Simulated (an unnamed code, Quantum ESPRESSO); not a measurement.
# 2H-TiCl2, 1 layer in a field-effect set-up, part 2 of 7

Aim: where the induced charge goes and how the bands change when 2H-TiCl2, 1 layer is doped by a gate.

Quantum ESPRESSO 7.5; plane-wave DFT, PBEsol, GBRV ultrasoft pseudopotentials; geometry by the unnamed code with PAW datasets.

So far: Set-up; Geometry from the unnamed code.

## (3) SCF with pw.x: neutral sheet, no gate

The neutral sheet is the reference for densities and bands.

Level of this step: plane-wave DFT, PBEsol, GBRV ultrasoft pseudopotentials (Quantum ESPRESSO 7.5).

The input, g0.in:

```
&control
  prefix = 'g0'
  outdir = './out'
  pseudo_dir = './pseudo'
  calculation = 'scf'
  tprnfor = .true.
  tefield = .true.
  dipfield = .true.
/
&system
  ibrav = 0
  nat = 3
  ntyp = 2
  ecutwfc = 40
  ecutrho = 200
  occupations = 'smearing'
  smearing = 'fd'
  degauss = 0.004
  edir = 3
  emaxpos = 0.217081
  eopreg = 0.01
  eamp = 0.0
  nbnd = 19
/
&electrons
  conv_thr = 1e-07
  mixing_beta = 0.4
  electron_maxstep = 120
  mixing_mode = 'local-TF'
/
ATOMIC_SPECIES
  Cl  35.4500  cl_pbesol_v1.4.uspp.F.UPF
  Ti  47.8670  ti_pbesol_v1.4.uspp.F.UPF
CELL_PARAMETERS angstrom
  3.27674852667764 0.00000000000000 0.00000000000000
  -1.63837426333882 2.83774746591607 0.00000000000000
  0.00000000000000 0.00000000000000 25.31856245310000
ATOMIC_POSITIONS crystal
  Cl  0.333333333333 0.666666666667 0.437464339022
  Ti  0.000000000000 -0.000000000000 0.499999983291
  Cl  0.333333333333 0.666666666667 0.562535677687
K_POINTS automatic
  12 12 1 0 0 0
```

Started as:

```bash
> OMP_NUM_THREADS=1 mpirun -n 4 pw.x -nk 4 -in g0.in > g0.out
```

Output:

```text
Program PWSCF v.7.5 starts
[citation notice left out]

     Parallel version (MPI & OpenMP), running on       4 processor cores
     Number of MPI processes:                 4
     Threads/MPI process:                     1

     MPI processes distributed on     1 nodes
[...]
Current dimensions of program PWSCF are:
     Max number of different atomic species (ntypx) = 10
     Max number of k-points (npk) =  40000
     Max angular momentum in pseudopotentials (lmaxx) =  4
     Presently no symmetry can be used with electric field

     K-points division:     npool     =       4
     Subspace diagonalization in iterative solution of the eigenvalue problem:
     a serial algorithm will be used

     G-vector sticks info
     --------------------
     sticks:   dense  smooth     PW     G-vecs:    dense   smooth      PW
     Sum         517     421    151                75695    54385   10653

     Using Slab Decomposition

     bravais-lattice index     =            0
     lattice parameter (alat)  =       6.1922  a.u.
     unit-cell volume          =    1588.7388 (a.u.)^3
     number of atoms/cell      =            3
     number of atomic types    =            2
     number of electrons       =        26.00
     number of Kohn-Sham states=           19
     kinetic-energy cutoff     =      40.0000  Ry
     charge density cutoff     =     200.0000  Ry
     scf convergence threshold =      1.0E-07
     mixing beta               =       0.4000
     number of iterations used =            8  local-TF  mixing
     Exchange-correlation= SLA  PW   PSX  PSC
                           (   1   4  10   8   0   0   0)

     celldm(1)=   6.192157  celldm(2)=   0.000000  celldm(3)=   0.000000
     celldm(4)=   0.000000  celldm(5)=   0.000000  celldm(6)=   0.000000

     crystal axes: (cart. coord. in units of alat)
               a(1) = (   1.000000   0.000000   0.000000 )
               a(2) = (  -0.500000   0.866025   0.000000 )
               a(3) = (   0.000000   0.000000   7.726733 )

     reciprocal axes: (cart. coord. in units 2 pi/alat)
               b(1) = (  1.000000  0.577350 -0.000000 )
               b(2) = (  0.000000  1.154701  0.000000 )
               b(3) = (  0.000000 -0.000000  0.129421 )

     PseudoPot. # 1 for Cl read from file:
     ./pseudo/cl_pbesol_v1.4.uspp.F.UPF
     Pseudo is Ultrasoft + core correction, Zval =  7.0
     Generated by new atomic code, or converted to UPF format
     Using radial grid of  909 points,  6 beta functions with:
                l(1) =   0
                l(2) =   0
                l(3) =   1
                l(4) =   1
                l(5) =   2
                l(6) =   2
     Q(r) pseudized with  8 coefficients,  rinner =    1.300   1.300   1.300
                                                       1.300   1.300

     PseudoPot. # 2 for Ti read from file:
     ./pseudo/ti_pbesol_v1.4.uspp.F.UPF
     Pseudo is Ultrasoft + core correction, Zval = 12.0
     Generated by new atomic code, or converted to UPF format
     Using radial grid of  851 points,  6 beta functions with:
                l(1) =   0
                l(2) =   0
                l(3) =   1
                l(4) =   1
                l(5) =   2
                l(6) =   2
     Q(r) pseudized with  6 coefficients,  rinner =    1.000   1.000   1.000
                                                       1.000   1.000

     atomic species   valence    mass     pseudopotential
     Cl                7.00    35.45000     Cl( 1.00)
     Ti               12.00    47.86700     Ti( 1.00)

     No symmetry found

   Cartesian axes

     site n.     atom                  positions (alat units)
         1        Cl     tau(   1) = (  -0.0000000   0.5773503   3.3801703  )
         2        Ti     tau(   2) = (   0.0000000   0.0000000   3.8633666  )
         3        Cl     tau(   3) = (  -0.0000000   0.5773503   4.3465632  )

     number of k points=    74  Fermi-Dirac smearing, width (Ry)=  0.0040
                       cart. coord. in units 2pi/alat
        k(    1) = (   0.0000000   0.0000000   0.0000000), wk =   0.0138889
        k(    2) = (   0.0000000   0.0962250   0.0000000), wk =   0.0277778
        k(    3) = (   0.0000000   0.1924501   0.0000000), wk =   0.0277778
        k(    4) = (   0.0000000   0.2886751   0.0000000), wk =   0.0277778
        k(    5) = (   0.0000000   0.3849002   0.0000000), wk =   0.0277778
        k(    6) = (   0.0000000   0.4811252   0.0000000), wk =   0.0277778
        k(    7) = (   0.0000000  -0.5773503   0.0000000), wk =   0.0138889
        k(    8) = (   0.0833333   0.0481125   0.0000000), wk =   0.0277778
        k(    9) = (   0.0833333   0.1443376   0.0000000), wk =   0.0277778
        k(   10) = (   0.0833333   0.2405626   0.0000000), wk =   0.0277778
[...]
k(   74) = (  -0.5000000  -0.8660254   0.0000000), wk =   0.0138889

     Dense  grid:    75695 G-vectors     FFT dimensions: (  27,  27, 216)

     Smooth grid:    54385 G-vectors     FFT dimensions: (  25,  25, 200)

     Initial potential from superposition of free atoms

     starting charge      24.9999, renormalised to      26.0000

     negative rho (up, down):  3.628E-02 0.000E+00

     Adding external electric field

     Computed dipole along edir(3) :
        Dipole               -0.0000 Ry au,         -0.0000 Debye
        Dipole field         -0.0000 Ry au,

        Potential amp.        0.0000 Ry
        Total length         47.3667 bohr

     Starting wfcs are   18 randomized atomic wfcs +    1 random wfcs

     Self-consistent Calculation

     iteration #  1     ecut=    40.00 Ry     beta= 0.40
     Davidson diagonalization with overlap
     ethr =  1.00E-02,  avg # of iterations =  4.1

     negative rho (up, down):  3.133E-02 0.000E+00

     Adding external electric field

     Computed dipole along edir(3) :
        Dipole               -0.0493 Ry au,         -0.1254 Debye
        Dipole field         -0.0004 Ry au,

        Potential amp.        0.0370 Ry
        Total length         47.3667 bohr

     total energy              =    -185.93438930 Ry
     estimated scf accuracy    <       0.93367354 Ry

     iteration #  2     ecut=    40.00 Ry     beta= 0.40
[...]
Dipole               -0.1065 Ry au,         -0.2706 Debye
[...]
total energy              =    -185.90526960 Ry
     estimated scf accuracy    <       0.00184235 Ry

     iteration # 11     ecut=    40.00 Ry     beta= 0.40
[...]
negative rho (up, down):  3.057E-02 0.000E+00

[...]
Dipole               -0.0881 Ry au,         -0.2239 Debye
[...]
total energy              =    -185.90528141 Ry
     estimated scf accuracy    <       0.00173572 Ry

     iteration # 12     ecut=    40.00 Ry     beta= 0.40
[...]
negative rho (up, down):  3.464E-02 0.000E+00

[...]
Dipole               -0.0371 Ry au,         -0.0943 Debye
[...]
total energy              =    -185.90512225 Ry
     estimated scf accuracy    <       0.00085412 Ry

     iteration # 13     ecut=    40.00 Ry     beta= 0.40
[...]
negative rho (up, down):  3.536E-02 0.000E+00

[...]
Dipole               -0.0256 Ry au,         -0.0650 Debye
[...]
total energy              =    -185.90520423 Ry
     estimated scf accuracy    <       0.00020113 Ry

     iteration # 14     ecut=    40.00 Ry     beta= 0.40
[...]
negative rho (up, down):  3.536E-02 0.000E+00

[...]
Dipole               -0.0135 Ry au,         -0.0343 Debye
[...]
total energy              =    -185.90517305 Ry
     estimated scf accuracy    <       0.00011398 Ry

     iteration # 15     ecut=    40.00 Ry     beta= 0.40
[...]
negative rho (up, down):  3.479E-02 0.000E+00

[...]
Dipole               -0.0119 Ry au,         -0.0302 Debye
[...]
total energy              =    -185.90516275 Ry
     estimated scf accuracy    <       0.00003499 Ry

     iteration # 16     ecut=    40.00 Ry     beta= 0.40
[...]
negative rho (up, down):  3.394E-02 0.000E+00

[...]
Dipole               -0.0062 Ry au,         -0.0157 Debye
[...]
total energy              =    -185.90515166 Ry
     estimated scf accuracy    <       0.00001968 Ry

     iteration # 17     ecut=    40.00 Ry     beta= 0.40
[...]
negative rho (up, down):  3.370E-02 0.000E+00

[...]
Dipole               -0.0030 Ry au,         -0.0077 Debye
[...]
total energy              =    -185.90515098 Ry
     estimated scf accuracy    <       0.00000635 Ry

     iteration # 18     ecut=    40.00 Ry     beta= 0.40
[...]
negative rho (up, down):  3.375E-02 0.000E+00

[...]
Dipole               -0.0003 Ry au,         -0.0007 Debye
[...]
total energy              =    -185.90515118 Ry
     estimated scf accuracy    <       0.00000130 Ry

     iteration # 19     ecut=    40.00 Ry     beta= 0.40
[...]
negative rho (up, down):  3.379E-02 0.000E+00

[...]
Dipole                0.0006 Ry au,          0.0016 Debye
[...]
total energy              =    -185.90515118 Ry
     estimated scf accuracy    <       0.00000040 Ry

     iteration # 20     ecut=    40.00 Ry     beta= 0.40
[...]
negative rho (up, down):  3.380E-02 0.000E+00

[...]
Dipole                0.0005 Ry au,          0.0013 Debye
[...]
total energy              =    -185.90515116 Ry
     estimated scf accuracy    <       0.00000015 Ry

     iteration # 21     ecut=    40.00 Ry     beta= 0.40
[...]
negative rho (up, down):  3.383E-02 0.000E+00

[...]
Dipole               -0.0005 Ry au,         -0.0013 Debye
[...]
End of self-consistent calculation

          k = 0.0000 0.0000 0.0000 (  6817 PWs)   bands (ev):

   -58.3704 -34.8516 -34.6280 -34.6280 -18.8713 -18.2426  -8.2471  -5.8155
    -5.1611  -5.1611  -4.7742  -4.7742  -1.2572  -0.0600  -0.0600   0.1679
     0.1679   1.8872   2.4782

          k = 0.0000 0.0962 0.0000 (  6819 PWs)   bands (ev):

   -58.3690 -34.8485 -34.6415 -34.6310 -18.8126 -18.2080  -8.1722  -5.8405
    -5.4587  -5.1688  -4.9798  -4.8674  -1.2876  -0.0970  -0.0386   0.1569
     0.2559   2.1638   2.6213

          k = 0.0000 0.1925 0.0000 (  6755 PWs)   bands (ev):

   -58.3652 -34.8402 -34.6782 -34.6391 -18.6478 -18.1108  -7.9662  -6.1730
    -6.0035  -5.4090  -5.1943  -5.1027  -1.4244  -0.0930   0.0426   0.2095
     0.4689   2.7285   3.0125

          k = 0.0000 0.2887 0.0000 (  6769 PWs)   bands (ev):

   -58.3599 -34.8288 -34.7280 -34.6502 -18.4106 -17.9707  -7.6886  -7.0011
    -6.5488  -5.5966  -5.3883  -5.2383  -1.6580   0.0709   0.2064   0.3840
     0.7066   3.3790   3.6379

          k = 0.0000 0.3849 0.0000 (  6793 PWs)   bands (ev):

   -58.3547 -34.8174 -34.7772 -34.6613 -18.1569 -17.8210  -7.7865  -7.3642
    -7.1920  -5.6428  -5.6187  -5.2914  -1.8572   0.3463   0.4337   0.6196
     0.8951   4.0640   4.4782

          k = 0.0000 0.4811 0.0000 (  6796 PWs)   bands (ev):

   -58.3509 -34.8130 -34.8091 -34.6693 -17.9584 -17.7043  -8.2831  -7.6549
    -7.1779  -5.8139  -5.6100  -5.3352  -1.9483   0.6269   0.6450   0.8162
     1.0074   3.9352   4.5579

[...]
the Fermi energy is    -0.6642 ev

!    total energy              =    -185.90515112 Ry
     estimated scf accuracy    <       0.00000006 Ry
     smearing contrib. (-TS)   =      -0.00000158 Ry
     internal energy E=F+TS    =    -185.90514955 Ry

     The total energy is F=E-TS. E is the sum of the following terms:
     one-electron contribution =   -1449.45486427 Ry
     hartree contribution      =     724.76622069 Ry
     xc contribution           =     -36.67808313 Ry
     ewald contribution        =     575.46157716 Ry
     electric field correction =       0.00000000 Ry

     convergence has been achieved in  21 iterations

     negative rho (up, down):  3.383E-02 0.000E+00

     Forces acting on atoms (cartesian axes, Ry/au):

     atom    1 type  1   force =    -0.00000005   -0.00000011    0.01436258
     atom    2 type  2   force =    -0.00000006    0.00000003   -0.00005396
     atom    3 type  1   force =     0.00000011    0.00000008   -0.01430862

     Total force =     0.020274     Total SCF correction =     0.000913

[...]
=------------------------------------------------------------------------------=
   JOB DONE.
=------------------------------------------------------------------------------=
```

This step gave:

- free energy: -2529.3684 eV
- Fermi energy: -0.6642 eV
- dipole along the normal: -2.71e-4 e·Å
- valence top, on the run's zero: -1.077 eV
- conduction bottom, on the run's zero: -0.1369 eV
- gap by band count: 0.9402 eV

The run needed 21 iterations to bring the estimated error under 1e-07 Ry.

## (4) Density by pp.x

plot_num = 0 writes the valence density.

The input, g0.rho.in:

```
&inputpp
  prefix = 'g0'
  outdir = './out'
  filplot = 'g0.rho.dat'
  plot_num = 0
/
```

Started as:

```bash
> OMP_NUM_THREADS=1 mpirun -n 4 pp.x -in g0.rho.in > g0.rho.out
```

Output:

```text
[banner, memory and clock lines left out]
Program POST-PROC v.7.5 starts

          URL

     ./out/g0.save/

     IMPORTANT: XC functional enforced from input :
     Exchange-correlation= PBESOL
                           (   1   4  10   8   0   0   0)
     Any further DFT definition will be discarded
     Please, verify this is what you really want

     negative rho (up, down):  3.383E-02 0.000E+00

     Adding external electric field

     Computed dipole along edir(3) :
        Dipole               -0.0005 Ry au,         -0.0013 Debye
        Dipole field         -0.0000 Ry au,

        Potential amp.        0.0004 Ry
        Total length         47.3667 bohr

     Calling punch_plot, plot_num =   0
     Writing data to file  g0.rho.dat
     Message from routine chdens:
     namelist plot not found or invalid, exiting
```

Numbers from this step:

```
electrons by integration : 26.00 e
```

The valence density, planar mean oscillates, so the rows of the table below give means over windows of 1 Å about each position, cut where the curve ends. Its maxima inside the range that stand out by 2 % of the span (Å: e/Å³): 11.4: 0.539, 12.7: 1.19, 13.9: 0.539. Its minima: 11.8: 0.382, 13.5: 0.382.

Mean over planes. The valence density, planar mean by z; means over each step:

```tsv
z (Å)	valence density, planar mean (e/Å³)
7	7.0e-6
8	1.4e-4
9	0.00402
10	0.117
11	0.488
12	0.603
13	0.831
14	0.493
15	0.246
16	0.0124
17	4.0e-4
18	1.8e-5
```

Valence density in the ca plane at fractional y = 0.667, with atoms of Cl within 0.2 Å of it. It is the smooth field of the valence electrons, not physical close to the nuclei.

Ten even steps from '0' (-0.1 e/Å³) to '9' (1.6 e/Å³), each cell a mean:
```
00000000000000000011111222111110000000000000
00000000000000000011111232111110000000000000
00000000000000000112221222122211000000000000
00000000000000000135653211246642100000000000
00000000000000001269995212489983100000000000
00000000000000001386086212592294100000000000
00000000000000001279696212497794100000000000
00000000000000001147874211368852100000000000
00000000000000000113332222233321000000000000
```
Columns run along c (16.0 Å, from fractional 0.15 to 0.78 of the cell), rows up along a (3.3 Å). Atoms in or near the plane, at fractional coordinates: Cl at (0.44, 0.33), Cl at (0.56, 0.33).

## (5) Potential by pp.x

The neutral sheet's potential is written as the reference.

The input, g0.pot.in:

```
&inputpp
  prefix = 'g0'
  outdir = './out'
  filplot = 'g0.pot.dat'
  plot_num = 11
/
```

Started as:

```bash
> OMP_NUM_THREADS=1 mpirun -n 4 pp.x -in g0.pot.in > g0.pot.out
```

(Continued in part 3 of 7.)

[Logs are printed without paths, hosts, clocks, repeated set-up lines and the standing remarks that a program may print on its own settings, such as how far it seeks lower states.]

[Hosts, paths, dates, database ids (printed as entryN), source tags and the programs' standing remarks are cut or masked in the printed files.]

[Maps of the electrostatic potential energy from the unnamed code leave out the sawtooth potential of an applied field or a dipole correction, so their vacuum need not be flat; planar profiles and work functions include it.]
